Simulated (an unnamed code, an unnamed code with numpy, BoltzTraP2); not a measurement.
# KLiH2 (invented, alpha-NaFeO2 type): band edges, effective masses and transport, part 4 of 4

Wanted: the gap, valleys, effective masses and constant-relaxation-time transport of KLiH2 (invented, alpha-NaFeO2 type).

unnamed code; DFT LDA, scalar-relativistic, plane waves, PAW.

So far, hole density-of-states mass at 300 K (m_e): step 10 (Boltzmann transport at constant relaxation time) 3.49.

**11. The same bands in BoltzTraP2**

A public code on the same bands checks the own sums.

This step: DFT LDA, scalar-relativistic, plane waves, PAW; rigid bands, constant relaxation time (BoltzTraP2 26.3.1).

The run is started by

```console
> btp2 -vv -n 2 interpolate -m 8 -e -0.12 -E 0.12 boltztrap.boltztrap
> btp2 -vv -n 2 integrate interpolation.bt2 250:800:250
```

Numbers of over 12 decimals in the logs are rounded to 6 here.

The log of the run:

```text
[... loader messages cut ...]
INFO    │ successfully loaded a VASP calculation
INFO    │ Fermi energy: 0.135015
INFO    │ Number of independent second-order linear response tensors: 2
INFO    │ Nvalence (before BANDANA) = 14.0
INFO    │ BANDANA output
INFO    │ 5 -0.055283 0.057309 True
INFO    │ 6 -0.000642821 0.083729 True
INFO    │ 7 0.186301 0.273550 True
INFO    │ 8 0.238031 0.355315 True
INFO    │ Nvalence (after BANDANA chops off low and high lying bands) = 4.0
INFO    │ there are 580 irreducible k points in the input
INFO    │ 4640 irreducible k points have been requested
INFO    │ 12 unique rotations
INFO    │ 55680 total k points in the sphere
INFO    │ 4850 irreducible k points have been generated
INFO    │ the interpolation took 1.05 s
INFO    │ about to save the results to <dir>
INFO    │ saving the results took 0.107 s
INFO    │ successfully loaded a BT2 calculation
INFO    │ Fermi energy: 0.135015
INFO    │ sucessfully loaded interpolation.bt2
INFO    │ rebuilding the bands took 0.566 s
INFO    │ computing the DOS took 0.266 s
INFO    │ smoothing the DOS took 0.000448 s
INFO    │ Temperatures: [250. 500. 750.]
INFO    │ Fermi level from DFT: 0.135015
INFO    │ Refined Fermi level: 0.134984
INFO    │ Intrinsic chemical potential for each T: [0.13498417 0.13498417 0.13498417]
INFO    │ Chemical potentials: [-3.33294812e-02 -3.29339145e-02 -3.25383478e-02 -3.21427810e-02
INFO    │  ...
INFO    │ computing the FD moments took 0.182 s
INFO    │ trace output file: interpolation.trace
INFO    │ conductivity/seebeck output file: interpolation.condtens
INFO    │ Hall coefficient output file: interpolation.halltens
INFO    │ JSON output file: interpolation.btj
```

It took 4.6 s on 2 threads of AMD EPYC 9R45, shared host; peak memory 0.56 GiB; 5.2 s of CPU time.

Resolved: 1.6 or more steps of the interpolation mesh to the thermal or Fermi wavevector, and some 400 points in the thermal shell; interpolated between the rows of .condtens and .halltens to the stated doping; y agrees with x. Transport, by row:

```csv
T (K),"doping (cm^-3, + holes)",mu - E_VBM (eV),S x (uV/K),S z (uV/K),sigma/tau x (1/(Ω m s)),sigma/tau z (1/(Ω m s)),kappa_e/tau x (W/(m K s)),kappa_e/tau z (W/(m K s)),"R_H xyz, B along z (cm³/C)",resolved by the mesh
250,-1.00e21,2.995,-70.8,-49.3,5.11e19,2.09e19,2.86e14,1.19e14,-0.00583,yes
250,-3.00e20,2.919,-135,-84.2,1.48e19,9.24e18,8.19e13,5.20e13,-0.0198,yes
250,-1.00e20,2.875,-195.6,-116.4,4.67e18,4.48e18,3.15e13,2.63e13,-0.0608,yes
250,-3.00e19,2.833,-243.2,-159.3,1.31e18,1.82e18,1.18e13,1.08e13,-0.207,no
250,-1.00e19,2.8,-298,-225.8,4.23e17,6.85e17,4.12e12,3.83e12,-0.626,yes
250,-1.00e18,2.744,-470.8,-411.1,4.21e16,7.22e16,4.11e11,3.80e11,-6.23,yes
250,1.00e18,0.1043,626.1,624.7,2.30e16,3.10e16,1.04e11,1.34e11,4.04,yes
250,1.00e19,0.0541,428.2,426.8,2.30e17,3.10e17,1.04e12,1.35e12,0.403,yes
250,3.00e19,0.0291,334.8,333.1,6.89e17,9.30e17,3.16e12,4.09e12,0.134,yes
250,1.00e20,-0.0012,235.1,232.8,2.29e18,3.09e18,1.08e13,1.39e13,0.0399,yes
250,3.00e20,-0.0369,151.8,148.2,6.79e18,9.12e18,3.39e13,4.39e13,0.0131,yes
250,1.00e21,-0.1011,80.5,75.4,2.19e19,2.83e19,1.22e14,1.54e14,0.0038,yes
500,-1.00e21,2.985,-121.3,-91.3,5.09e19,2.00e19,4.99e14,2.06e14,-0.00583,yes
500,-3.00e20,2.892,-207.9,-150.9,1.50e19,7.97e18,1.49e14,8.03e13,-0.0197,yes
500,-1.00e20,2.83,-290.7,-213,4.88e18,3.26e18,5.29e13,3.35e13,-0.0596,yes
500,-3.00e19,2.771,-385,-295.5,1.44e18,1.11e18,1.71e13,1.16e13,-0.2,yes
500,-1.00e19,2.721,-475.4,-382,4.77e17,3.88e17,5.88e12,4.06e12,-0.601,yes
500,-1.00e18,2.621,-671.4,-576.2,4.76e16,3.97e16,5.97e11,4.15e11,-6.02,yes
500,1.00e18,0.253,716.8,709.2,2.21e16,2.89e16,2.04e11,2.42e11,3.85,yes
500,1.00e19,0.1534,518.7,511,2.21e17,2.88e17,2.05e12,2.43e12,0.384,yes
500,3.00e19,0.1052,424.5,416.7,6.64e17,8.64e17,6.16e12,7.30e12,0.128,yes
500,1.00e20,0.0503,322.5,314.5,2.21e18,2.86e18,2.07e13,2.45e13,0.0382,yes
500,3.00e20,-0.0055,232.6,224,6.57e18,8.46e18,6.32e13,7.44e13,0.0126,yes
500,1.00e21,-0.0851,144.5,134.4,2.13e19,2.66e19,2.19e14,2.52e14,0.00366,yes
750,-1.00e21,2.967,-155.5,-125.6,5.04e19,1.90e19,6.79e14,2.70e14,-0.00584,yes
750,-3.00e20,2.854,-251.1,-201.4,1.50e19,6.92e18,2.01e14,9.54e13,-0.0196,yes
750,-1.00e20,2.771,-341.5,-280,4.97e18,2.57e18,6.81e13,3.56e13,-0.059,yes
750,-3.00e19,2.689,-442.9,-375.7,1.48e18,8.14e17,2.07e13,1.13e13,-0.197,yes
750,-1.00e19,2.617,-536.8,-467.6,4.94e17,2.76e17,6.95e12,3.84e12,-0.591,yes
750,-1.00e18,2.467,-734.7,-664.7,4.93e16,2.79e16,6.95e11,3.87e11,-5.92,yes
750,1.00e18,0.4206,771.6,758.8,2.11e16,2.62e16,2.77e11,3.02e11,3.65,yes
750,1.00e19,0.2715,573.4,560.5,2.11e17,2.62e17,2.78e12,3.02e12,0.365,yes
750,3.00e19,0.1998,479,466.1,6.33e17,7.86e17,8.34e12,9.07e12,0.122,yes
750,1.00e20,0.1197,376.2,363.2,2.10e18,2.60e18,2.78e13,3.02e13,0.0363,yes
750,3.00e20,0.0422,284.2,270.8,6.27e18,7.70e18,8.37e13,9.05e13,0.012,yes
750,1.00e21,-0.0572,189.3,174.9,2.04e19,2.44e19,2.78e14,2.97e14,0.00348,yes
```

**12. Transport again, with the gap or the interpolation changed**

Another number of star functions tests whether the interpolation has settled.

This step: DFT LDA, scalar-relativistic, plane waves, PAW (unnamed code with numpy post-processing).

Mean of the diagonal. Table of Seebeck coefficient by n-type doping:

| n-type doping (cm^-3) | 300 K (μV/K) | 600 K (μV/K) | 900 K (μV/K) |
| --- | --- | --- | --- |
| 1.0e17 | -706 | -874 | -936 |
| 1.0e18 | -509 | -675 | -738 |
| 3.0e18 | -417 | -581 | -643 |
| 1.0e19 | -324 | -478 | -540 |
| 3.0e19 | -254 | -387 | -446 |
| 1.0e20 | -193 | -291 | -344 |
| 3.0e20 | -135 | -209 | -255 |
| 1.0e21 | -74.5 | -126 | -162 |

Mean of the diagonal. Table of Seebeck coefficient by p-type doping:

```csv
p-type doping (cm^-3),300 K (μV/K),600 K (μV/K),900 K (μV/K)
1.0e17,847,937,988
1.0e18,648,739,790
3.0e18,554,644,695
1.0e19,450,540,592
3.0e19,357,446,497
1.0e20,256,344,394
3.0e20,170,252,301
1.0e21,93.2,160,203
```

Settings: bands on 18×18×18 points, 1318 star functions (2 a point), sums on 90×90×90; no shift of the gap.

For p-type 1e18 cm⁻³ at 900 K the Seebeck coefficient goes from 790 to 790 µV/K.

**13. Outcome**

```
gap                                                      : 2.791 eV, indirect
valence-band maximum                                     : L
conduction-band minimum                                  : Γ
electron masses (mₑ)                                     : 0.335, 0.689, 0.689
hole masses (mₑ)                                         : 0.45, 2.7, 4.81
hole valleys                                             : 3
Seebeck coefficient at 300 K, n-type 1e19 cm⁻³ (x, y, z) : -354, -354, -266 µV/K
Seebeck coefficient at 300 K, p-type 1e19 cm⁻³ (x, y, z) : 452, 452, 448 µV/K
```

What this shows: KLiH2 (invented, alpha-NaFeO2 type) has an indirect gap of 2.79 eV at this level, from L to Γ, with conductivity masses of 0.51 mₑ (from the curvature) for electrons and 1.1 mₑ for holes. The conduction valley is anisotropic: its heaviest mass is 2.1 times its lightest. A second conduction valley lies only 0.095 eV higher and fills at high doping or temperature. At 1e20 cm⁻³ and 300 K the power factor over τ is about equal for electrons and holes. Between 1e17 and 1e18 cm⁻³ the Seebeck coefficient of holes falls by 198 µV/K, the (k/e) ln 10 = 198 µV/K a decade of a non-degenerate gas. At 300 K and 1e18 cm⁻³ the electrons give a Lorenz number of 3.13e-8 V²/K², against 1.86e-8 for one parabolic band: non-parabolic or further bands raise it, and so does an edge that the interpolation resolves poorly, so the value is rough. Semilocal functionals usually give gaps that are too small, and light masses that are too light along with them. The structure was built on a prototype and is not known to exist; its stability against other structures was not tested.

[Launcher and loader lines and one remark on files are left out of these logs.]

[Logs are printed without paths, hosts, clocks, repeated set-up lines and the standing remarks that a program may print on its own settings, such as how far it seeks lower states.]

[Hosts, paths, dates, database ids (printed as entryN), source tags and the programs' standing remarks are cut or masked in the printed files.]
